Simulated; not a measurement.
# Simulated STM of Hf(0001)-c(4x2)-Sb, hcp site, part 2 of 3

Aim: Tersoff-Hamann images and vacuum spectra of Hf(0001)-c(4x2)-Sb, hcp site.

Plane-wave DFT, PBE-D3(BJ), built-in PAW (the session's first sound run).

So far, work function, upper face (eV): step 2 (relaxing the slab) 4.67.

## 3. Images and spectra

This step: plane-wave DFT, PBE-D3(BJ), built-in PAW; Tersoff-Hamann images.

In the Tersoff-Hamann model the current follows the density of the states between the Fermi level and the bias, at the tip's place. That density is a faint tail, so the mesh is dense, empty bands are added and converged tightly, and narrow windows give the spectrum.

File input.yaml:

```yaml
crystal:
  lattice:
    - [6.4, 0.0, 0.0]
    - [0.0, 5.5425625842, 0.0]
    - [0.0, 0.0, 27.2090637575]
  atoms:
    - { symbol: Hf, position: [0.0, 0.33333333, 0.3123959014] }
    - { symbol: Hf, position: [0.25, 0.83333333, 0.3123959014] }
    - { symbol: Hf, position: [0.5, 0.33333333, 0.3123959014] }
    - { symbol: Hf, position: [0.75, 0.83333333, 0.3123959014] }
    - { symbol: Hf, position: [0.0, 0.0, 0.4054237256] }
    - { symbol: Hf, position: [0.25, 0.5, 0.4054237256] }
    - { symbol: Hf, position: [0.5, 0.0, 0.4054237256] }
    - { symbol: Hf, position: [0.75, 0.5, 0.4054237256] }
    - { symbol: Hf, position: [0.0, 0.3260033407, 0.5006135225] }
    - { symbol: Hf, position: [0.2448155933, 0.8352858964, 0.5000977573] }
    - { symbol: Hf, position: [0.5, 0.3384886436, 0.4991134816] }
    - { symbol: Hf, position: [0.7551844067, 0.8352858964, 0.5000977573] }
    - { symbol: Hf, position: [0.0, -0.0032085439, 0.5898606476] }
    - { symbol: Hf, position: [0.2522608981, 0.5001054775, 0.5884729578] }
    - { symbol: Hf, position: [0.5, -0.0003830279, 0.5871148847] }
    - { symbol: Hf, position: [0.7477391019, 0.5001054775, 0.5884729578] }
    - { symbol: Sb, position: [0.5, 0.3222850808, 0.6708001562] }
kpoints:
  mp_grid: { grid: [10, 12, 1] }
hamiltonian:
  xc: pbe
  dispersion: d3bj
scf:
  occupations: { method: fermi_dirac, width: 0.05 }
  convergence: { dr2_threshold: 1.0e-09 }
  n_extra_bands: 33
efield:
  axis: 3
  dipole_correction: true
  ramp_position: 0.97
  ramp_width: 0.06
output:
  band_densities:
    - { e_range: [-0.05, 0] }
    - { e_range: [-0.4, 0] }
    - { e_range: [-1.2, 0] }
    - { e_range: [0, 0.05] }
    - { e_range: [0, 0.4] }
    - { e_range: [0, 1.2] }
    - { e_range: [-2.0, -1.8] }
    - { e_range: [-1.8, -1.6] }
    - { e_range: [-1.6, -1.4] }
    - { e_range: [-1.4, -1.2] }
    - { e_range: [-1.2, -1.0] }
    - { e_range: [-1.0, -0.8] }
    - { e_range: [-0.8, -0.6] }
    - { e_range: [-0.6, -0.4] }
    - { e_range: [-0.4, -0.2] }
    - { e_range: [-0.2, 0.0] }
    - { e_range: [0.0, 0.2] }
    - { e_range: [0.2, 0.4] }
    - { e_range: [0.4, 0.6] }
    - { e_range: [0.6, 0.8] }
    - { e_range: [0.8, 1.0] }
    - { e_range: [1.0, 1.2] }
    - { e_range: [1.2, 1.4] }
    - { e_range: [1.4, 1.6] }
    - { e_range: [1.6, 1.8] }
    - { e_range: [1.8, 2.0] }
  band_residual_tolerance: 0.0001
  dos: { projected: true, e_range: [-5, 4] }
  write_potential: true
  write_density: true
  volumetric_format: npy
```

Started as:

```console
dft run input.yaml --threads 4 --pin off --max-ram 6144MiB --backend cpu --events-out ev --progress --plain --runs-dir out
```

Numbers of over 12 decimals in the logs are rounded to 6 here.

The program printed:

```text
[...]
Crystal: 17 atoms, lattice volume = 965.171 Å³
Basis set: ecut = 420 eV, 18901 PW (Γ)
Bands: 249, of which v1, the nominal top of the filled ones, is band 216 counted from 1 (215 counted from 0)
Symmetry: 2 space group operations
[...]
k-points: 42 of 120 (time reversal used)
[...]
SCF iter   1: F=—  HF=-258026.147838 eV  |F-HF|=—  |Δ(HF+E_count)|=         —  Δρ=7.05e-3  dr2=1.09e1  ethr=1.77e-3  p=-0.149 e·Å  D=-2.80e-2 V/Å  ΔV_dip=0.76 eV  dr2_dipole=4.08e-3  V_vac-E_F(+/−)=5.22/4.46 eV  ⟨swp⟩=6.1  Hψ=32608  notcnv=0  defer=81
[...]
SCF iter  13: F=-258025.745588 eV  HF=-258025.745588 eV  |F-HF|=3.20e-10  |Δ(HF+E_count)|=   2.04e-9  Δρ=1.13e-7  dr2=2.24e-10  ethr=1.00e-12  p=-0.051 e·Å  D=-9.48e-3 V/Å  ΔV_dip=0.26 eV  dr2_dipole=9.68e-12  V_vac-E_F(+/−)=4.65/4.39 eV  ⟨swp⟩=10.5  Hψ=86872  notcnv=12
SCF 1 converged in 13 iterations: F = -258025.745588 eV  dr2 = 2.24e-10
[...]
NSCF: frozen V_eff on 42 k-points
efield: sawtooth ramp at fractional position 0.9700 (kept from the solve that this one continues, or follows in the run), width 0.0600; the density the first Hamiltonian is built on has a dipole p = -0.051 e·Å; the dipole correction subtracts the counter field D = -9.48e-3 V/Å, which shifts the + side's vacuum level by +0.26 eV against the − side's; the planar-averaged density in the ramp window peaks in size at 4.3e-7 e/Å³
WARN: The input density's exchange-correlation potential varies sharply where the density is thin. Do not read a vacuum level from v_tot or v_xc, or from such a field of the output density. On a cell that repeats whose density bears no net charge and no dipole along the vacuum's axis use v_es (v_loc + v_h of the components); under efield.dipole_correction with no amplitude use v_es + v_field, which holds any external [...]
SCF converged after 13 iterations
the last check of whether an eigenvalue changes by more than its tolerance under the output density was not made (no_room)
Free energy (F): -258025.745588 eV
[...]
Internal energy: -258025.580238 eV  (E = F + TS)
E sigma→0 (E₀):  -258025.662913 eV
Entropy (-TS):   -0.165350 eV (-9.726 meV/atom)
Fermi energy:    5.062475 eV
Dipole field:    D = -0.009483 V/Å  (p = -0.050583 e·Å, saw-weighted, corrected)
Work function:   Φ+ = 4.6518 eV   Φ− = 4.3938 eV
[...]
--- Band table (eV; the first three rows and the last of 42) ---
  k-point 0: bands = [... 212 lower, 4.9385, 5.0776, 5.2231, 5.2239, 5.2931, 5.3089, 5.3900, 5.5237, ... 29 higher]
  k-point 1: bands = [... 212 lower, 4.9255, 5.0861, 5.2036, 5.2284, 5.3012, 5.3546, 5.3983, 5.5485, ... 29 higher]
  k-point 2: bands = [... 212 lower, 5.0015, 5.0866, 5.2168, 5.2800, 5.3190, 5.4292, 5.5132, 5.5535, ... 29 higher]
  k-point 41: bands = [... 212 lower, 4.4690, 4.5846, 4.6747, 4.6913, 4.7012, 4.7202, 5.2409, 5.3016, ... 29 higher]
--- Band densities, each state counted as filled ---
  window                                       electrons  max residual (eV)  cut levels
  e_range: [-0.05, 0]                           0.950000             9.7e-7           0
  e_range: [-0.4, 0]                            7.300000             1.2e-6           0
  e_range: [-1.2, 0]                           24.650000             1.2e-6           0
  e_range: [0, 0.05]                            1.033333             1.1e-6           0
  e_range: [0, 0.4]                             9.533333             1.2e-6           0
  e_range: [0, 1.2]                            31.883333             8.8e-6           0
  e_range: [-2, -1.8]                           2.600000             7.5e-7           0
  e_range: [-1.8, -1.6]                         3.066667             7.3e-7           0
  e_range: [-1.6, -1.4]                         3.233333             6.5e-7           0
  e_range: [-1.4, -1.2]                         4.550000             6.7e-7           0
  e_range: [-1.2, -1]                           4.750000             5.8e-7           0
  e_range: [-1, -0.8]                           5.183333             5.6e-7           0
  e_range: [-0.8, -0.6]                         4.666667             5.6e-7           0
  e_range: [-0.6, -0.4]                         2.750000             9.1e-7           0
  e_range: [-0.4, -0.2]                         3.100000             1.2e-6           0
  e_range: [-0.2, 0]                            4.200000             1.2e-6           0
  e_range: [0, 0.2]                             4.150000             1.2e-6           0
  e_range: [0.2, 0.4]                           5.383333             1.1e-6           0
  e_range: [0.4, 0.6]                           4.966667             3.5e-6           0
  e_range: [0.6, 0.8]                           5.366667             3.6e-6           0
  e_range: [0.8, 1]                             5.750000             7.1e-6           0
  e_range: [1, 1.2]                             6.266667             4.3e-6           0
  e_range: [1.2, 1.4]                           5.233333             8.6e-6           0
  e_range: [1.4, 1.6]                           3.416667             5.7e-6           0
  e_range: [1.6, 1.8]                           4.066667             3.9e-6           0
  e_range: [1.8, 2]                             3.416667             3.6e-6           0
```

Elapsed: 22 min, on 4 threads of Intel Xeon Platinum 8259CL at 2.50GHz (Skylake/Cascade Lake), shared host; peak memory 5.4 GiB.

The column dr2 measures how far the density is from self-consistency, as an energy; F and HF (Harris–Foulkes) agree once it is small.

This step gave:

```
energy at zero smearing        : -258025.6629 eV
work function, upper face      : 4.652 eV
work function, lower face      : 4.394 eV
dipole along the normal        : -0.05058 e·Å
decay constant at -0.05 V      : 1.203 Å⁻¹
decay constant at -0.4 V       : 1.239 Å⁻¹
decay constant at -1.2 V       : 1.276 Å⁻¹
decay constant at +0.05 V      : 1.199 Å⁻¹
decay constant at +0.4 V       : 1.202 Å⁻¹
decay constant at +1.2 V       : 1.141 Å⁻¹
step between the vacuum levels : 0.2580 eV
```

Tip height over the top atom over a1 and a2. Constant current at the density 2.767e-06 e/Å^3, sample bias +0.05 V.

Values in Å, 12 rows by 16 columns, each cell a mean:
```
2.11 2.10 2.10 2.18 2.40 2.66 2.84 2.94 2.95 2.88 2.74 2.50 2.25 2.11 2.10 2.11
2.20 2.18 2.14 2.12 2.18 2.32 2.48 2.59 2.61 2.53 2.38 2.22 2.13 2.13 2.17 2.20
2.26 2.24 2.18 2.12 2.09 2.13 2.25 2.38 2.40 2.30 2.17 2.09 2.10 2.16 2.22 2.25
2.28 2.26 2.21 2.16 2.20 2.36 2.56 2.69 2.71 2.61 2.44 2.24 2.16 2.19 2.25 2.28
2.28 2.26 2.24 2.28 2.49 2.77 2.95 3.06 3.07 3.00 2.85 2.59 2.34 2.24 2.25 2.27
2.26 2.25 2.29 2.49 2.80 3.08 3.23 3.33 3.34 3.27 3.14 2.91 2.59 2.34 2.25 2.26
2.22 2.24 2.38 2.71 3.04 3.29 3.43 3.51 3.52 3.47 3.35 3.14 2.83 2.49 2.26 2.22
2.17 2.21 2.44 2.82 3.15 3.38 3.52 3.60 3.61 3.55 3.44 3.24 2.95 2.57 2.26 2.18
2.11 2.16 2.44 2.85 3.18 3.41 3.54 3.62 3.63 3.57 3.47 3.27 2.98 2.59 2.22 2.11
2.01 2.05 2.34 2.77 3.11 3.35 3.48 3.56 3.57 3.52 3.41 3.20 2.91 2.50 2.11 2.02
1.97 1.99 2.20 2.60 2.96 3.22 3.36 3.44 3.45 3.39 3.28 3.06 2.74 2.33 2.02 1.97
2.01 2.01 2.09 2.38 2.73 3.01 3.16 3.25 3.26 3.20 3.07 2.84 2.51 2.17 2.02 2.01
```
Columns: a1 from 0 to 0.978; rows upwards: a2 from 0 to 0.95.

Tip height over the top atom over a1 and a2. Constant current at the density 1.047e-04 e/Å^3, sample bias +1.2 V.

Ten even steps from '0' (2.11 Å) to '9' (3.45 Å):
```
00011345566666654321000
00001234556665544321000
00011234455555443221000
00112234455555443321100
11112334555555544322111
11223445566666655432211
12234456677777666543221
22334567778888776654322
22345677888888887655432
23445678899999887765433
33456778999999988765433
33456788999999998765433
23456788999999998765433
23356788999999998765432
22345678999999988765422
11245678899999987654321
11234567889999887654211
00123567788888876543210
00013456778888766532100
00012345677777665431000
```
Columns: a1 from 0 to 0.978; rows upwards: a2 from 0 to 0.95.

Tip height over the top atom over a1 and a2. Constant current at the density 1.819e-06 e/Å^3, sample bias -0.05 V.

Ten even steps from '_' (1.80 Å) to '@' (3.63 Å):
```
......::::--==++****######******++==--::......
::::::::::----==++++******++++====--::::::::::
::::::::::::----======++++====----::::::::::::
::::::::::::::::--------------::::::::::::::::
::::::::::::::::::::--------::::::::::::::::::
::::::::::::::::::------------::::::::::::::::
::::::::::::::--====++++++====----::::::::::::
::::::::::::--==++**********++++==--::::::::::
::::::::::--==++**##########****++==--::::::::
::::::::--==++**####%%%%%%%%####**==--::::::::
::::::::--++**##%%%%%%@@@@%%%%##**++==::::::::
......::==++**##%%@@@@@@@@@@%%%%##**==--::....
......::==**##%%%%@@@@@@@@@@@@%%##**++--::....
......::==**##%%@@@@@@@@@@@@@@%%%%##++--......
____..::==**##%%@@@@@@@@@@@@@@%%%%##++--..____
______::==**##%%@@@@@@@@@@@@@@%%##**++--..____
______::==**##%%%%@@@@@@@@@@@@%%##**++--..____
______::==++**##%%%%@@@@@@@@%%%%##**==--..____
______::--++**####%%%%%%%%%%%%##**++==::..____
__......--==++**######%%%%####****++--::....__
```
Columns: a1 from 0 to 0.978; rows upwards: a2 from 0 to 0.95.

Tip height over the top atom over a1 and a2. Constant current at the density 8.535e-08 e/Å^3, sample bias -0.4 V.

Ten even steps from '0' (4.41 Å) to '9' (5.42 Å):
```
00012334556666554321000
00001233455555443211000
00001123344444433211000
00001123344444432211000
00011223444544433211100
01112234455555543321110
11122345566666554332111
11123455677777665432211
11223456778888776543211
11234567888888876653221
11234677889999887654321
12245678899999987654321
12245678999999987754321
11245678999999988764321
11245678899999987654321
11235678899999887654311
01234567889998877653210
00124567788888876543210
00123456777777765532100
00012345667776655432100
```
Columns: a1 from 0 to 0.978; rows upwards: a2 from 0 to 0.95.

Density over a1 and a2. Constant height 5 Å over the top atom, sample bias -0.4 V.

Values in units of 1e-7 e/Å³, 12 rows by 16 columns, each cell a mean:
```
0.2 0.3 0.3 0.4 0.5 0.7 0.8 0.9 0.9 0.8 0.7 0.6 0.4 0.3 0.3 0.2
0.2 0.2 0.3 0.3 0.4 0.5 0.6 0.7 0.7 0.6 0.6 0.5 0.4 0.3 0.3 0.2
0.2 0.3 0.3 0.3 0.4 0.5 0.6 0.7 0.7 0.6 0.6 0.5 0.4 0.3 0.3 0.2
0.3 0.3 0.3 0.4 0.5 0.7 0.8 0.9 0.9 0.8 0.7 0.6 0.5 0.4 0.3 0.3
0.3 0.3 0.4 0.5 0.7 0.9 1.1 1.3 1.3 1.2 1.0 0.8 0.6 0.4 0.3 0.3
0.3 0.4 0.5 0.7 0.9 1.3 1.5 1.7 1.8 1.6 1.4 1.0 0.8 0.5 0.4 0.3
0.3 0.4 0.6 0.8 1.2 1.6 2.0 2.2 2.3 2.1 1.7 1.3 0.9 0.6 0.4 0.4
0.3 0.4 0.6 0.9 1.3 1.8 2.2 2.5 2.5 2.3 1.9 1.4 1.0 0.7 0.5 0.4
0.3 0.4 0.6 0.9 1.3 1.8 2.2 2.5 2.5 2.3 1.9 1.5 1.0 0.7 0.4 0.3
0.3 0.4 0.5 0.8 1.1 1.6 1.9 2.2 2.2 2.0 1.7 1.3 0.9 0.6 0.4 0.3
0.3 0.3 0.5 0.6 0.9 1.2 1.5 1.7 1.8 1.6 1.4 1.0 0.7 0.5 0.4 0.3
0.2 0.3 0.4 0.5 0.7 0.9 1.1 1.3 1.3 1.2 1.0 0.8 0.6 0.4 0.3 0.3
```
Columns: a1 from 0 to 0.978; rows upwards: a2 from 0 to 0.95.

Local density of states 4 A over the top atom against energy, zero at the Fermi level; values in e/(Å³ eV):

```tsv
energy (eV)	mean over the cell	over Sb (atom 17)
-1.90	4.6e-6	1.4e-5
-1.70	5.4e-6	1.3e-5
-1.50	7.9e-6	2.8e-5
-1.30	1.8e-5	7.5e-5
-1.10	8.9e-6	3.8e-5
-0.90	8.4e-6	3.3e-5
-0.70	1.0e-5	3.5e-5
-0.50	5.6e-6	2.2e-5
-0.30	2.3e-6	8.5e-6
-0.10	2.8e-6	1.1e-5
-0.03	3.3e-6	1.3e-5
0.03	5.0e-6	2.0e-5
0.10	4.3e-6	1.5e-5
0.30	7.7e-6	1.9e-5
0.50	6.6e-6	2.0e-5
0.70	8.3e-6	1.6e-5
0.90	1.4e-5	2.6e-5
1.10	1.2e-5	3.4e-5
1.30	1.1e-5	2.3e-5
1.50	1.2e-5	3.6e-5
1.70	1.3e-5	4.3e-5
1.90	1.1e-5	2.8e-5
```

States from -1.2 to 0 eV. Table of planar mean of the window's density by height over the top atom:

```tsv
height over the top atom (Å)	planar mean of the window's density (e/Å³)
1.50	0.00347
1.75	0.00201
2.00	0.00112
2.25	6.2e-4
2.50	3.4e-4
2.75	1.8e-4
3.00	9.7e-5
3.25	5.2e-5
3.50	2.7e-5
3.75	1.5e-5
4.00	7.7e-6
4.25	4.0e-6
4.50	2.1e-6
4.75	1.1e-6
5.00	5.9e-7
5.25	3.1e-7
5.50	1.6e-7
5.75	8.7e-8
6.00	4.6e-8
6.25	2.4e-8
6.50	1.3e-8
6.75	6.9e-9
7.00	3.7e-9
```

Projected DOS per atom over height of the atomic layer and energy from the Fermi level. Layers: Hf4 Hf4 Hf4 Hf4 Sb from below.

Values in states/eV, 22 rows by 5 columns, each cell a mean:
```
0.81 0.60 0.49 0.80 0.32
1.22 1.08 0.71 0.74 0.17
1.17 1.29 1.29 0.99 0.16
0.64 0.99 1.49 1.23 0.35
1.53 1.54 1.74 1.93 0.71
1.82 1.38 1.26 1.78 1.00
1.79 1.15 1.11 1.71 0.72
2.03 0.98 0.83 1.10 0.41
1.62 0.77 0.67 0.91 0.26
1.19 1.03 1.07 1.13 1.13
1.51 1.72 1.37 1.20 0.95
1.25 1.00 1.21 1.15 2.02
0.54 0.66 0.89 1.19 1.94
0.55 0.75 0.73 0.71 1.02
0.79 0.95 0.85 0.65 0.70
0.78 0.86 0.86 0.86 0.79
0.45 0.66 0.73 0.60 0.46
0.47 0.71 0.78 0.62 0.35
0.32 0.39 0.41 0.37 0.19
0.29 0.29 0.28 0.31 0.15
0.25 0.25 0.24 0.25 0.12
0.15 0.18 0.19 0.15 0.06
```
Columns: height of the atomic layer (Å) from 8.5 to 18.3 (not evenly spaced); rows upwards: energy from the Fermi level (eV) from -4.97 to 2.66.

Band density in the ca plane at fractional y = 0.322, with atoms of Hf and Sb within 0.2 Å of it.

Ten steps, logarithmic in the rise over the least value, from '0' (0.00 × 1e-3 Å⁻³) to '9' (5.07 × 1e-3 Å⁻³), each cell a mean:
```
97666789888889977887777654210000000000000000
87666788888888877788877654210000000000000000
87666778777776666788877653210000000000000000
87777777777765555689877653211000000000000000
87778877777766555688876543332210000000000000
87777788887777766777655544444321000000000000
97766788888889887877545544565431000000000000
87765688888899988887655445566532100000000000
87765688988899988887655456556532100000000000
97765688888889988887655434566532100000000000
87766788888888877777655544555421000000000000
87777888777776666688766544443211000000000000
87778877777765555689876653221100000000000000
87777777777766666688887653210000000000000000
87666788877777767778877653210000000000000000
97666788888889877788777654210000000000000000
97666789988889987887777654210000000000000000
```
Columns run along c (16.0 Å, from fractional 0.34 to 0.92 of the cell), rows up along a (6.4 Å). Atoms in or near the plane, at fractional coordinates: Hf at (0.50, 0.00), Hf at (0.50, 0.50), Sb at (0.67, 0.50).

Band density in the ca plane at fractional y = 0.322, with atoms of Hf and Sb within 0.2 Å of it.

Ten steps, logarithmic in the rise over the least value, from '0' (0.00 × 1e-2 Å⁻³) to '9' (4.04 × 1e-2 Å⁻³), each cell a mean:
```
98777788888889987788887654210000000000000000
97767788887888777788877653210000000000000000
87777777777787766788876543211000000000000000
87777777777777666788765543221100000000000000
87777877777777666788765544332210000000000000
87767777877787777787655544554321000000000000
97766788888899877887655544565421000000000000
98766788888899988887655445556532000000000000
98766788888899988887655456556532100000000000
97766788888899987887655444566431000000000000
87767788887888777887655544555321000000000000
87777777777777667787655544443210000000000000
87777877777777666788765543322100000000000000
87777777777777666788876543211000000000000000
87777788777888766788876543210000000000000000
98777788888888877788877653210000000000000000
98777788888889987788887654210000000000000000
```
Columns run along c (16.0 Å, from fractional 0.34 to 0.92 of the cell), rows up along a (6.4 Å). Atoms in or near the plane, at fractional coordinates: Hf at (0.50, 0.00), Hf at (0.50, 0.50), Sb at (0.67, 0.50).

Band density in the ca plane at fractional y = 0.322, with atoms of Hf and Sb within 0.2 Å of it.

Ten steps, logarithmic in the rise over the least value, from '0' (0.00 Å⁻³) to '9' (0.14 Å⁻³), each cell a mean:
```
99999988888899987888876543210000000000000000
88888888877899877788776543211000000000000000
87788887777888776788765543321100000000000000
77778877777777776788765554443210000000000000
77778877777777777788766666654321000000000000
87788887777888777887667777776532100000000000
88888888888999878887677766787642100000000000
99889988888999988887777667778653100000000000
99999988889999988887777678778753100000000000
98888888888999888887677766688643100000000000
88888888777898777887667776777542100000000000
77778887777787777788766666665431100000000000
77778877777777777788766555544321000000000000
77778877777788776788765544332110000000000000
88888888777898777788765543221100000000000000
99899988888899877788876543210000000000000000
99999998888899987888876543210000000000000000
```
Columns run along c (16.0 Å, from fractional 0.34 to 0.92 of the cell), rows up along a (6.4 Å). Atoms in or near the plane, at fractional coordinates: Hf at (0.50, 0.00), Hf at (0.50, 0.50), Sb at (0.67, 0.50).

By hand: a state at energy E under a flat barrier decays with κ = 0.512 √(barrier in eV) Å⁻¹. For the window at +0.05 V the mean barrier is 4.65 − (+0.03) = 4.63 eV, so κ = 1.10 Å⁻¹ for states at the zone centre; the fit gives 1.20 Å⁻¹. It is larger, as for states with momentum along the surface, which decay faster.

Over the biases and setpoints the corrugation runs from 0.78 to 1.8 Å.

(Continued in part 3 of 3.)

[Logs are printed without paths, hosts, clocks, repeated set-up lines and the standing remarks that a program may print on its own settings, such as how far it seeks lower states.]

[Hosts, paths, dates, database ids (printed as entryN), source tags and the programs' standing remarks are cut or masked in the printed files.]
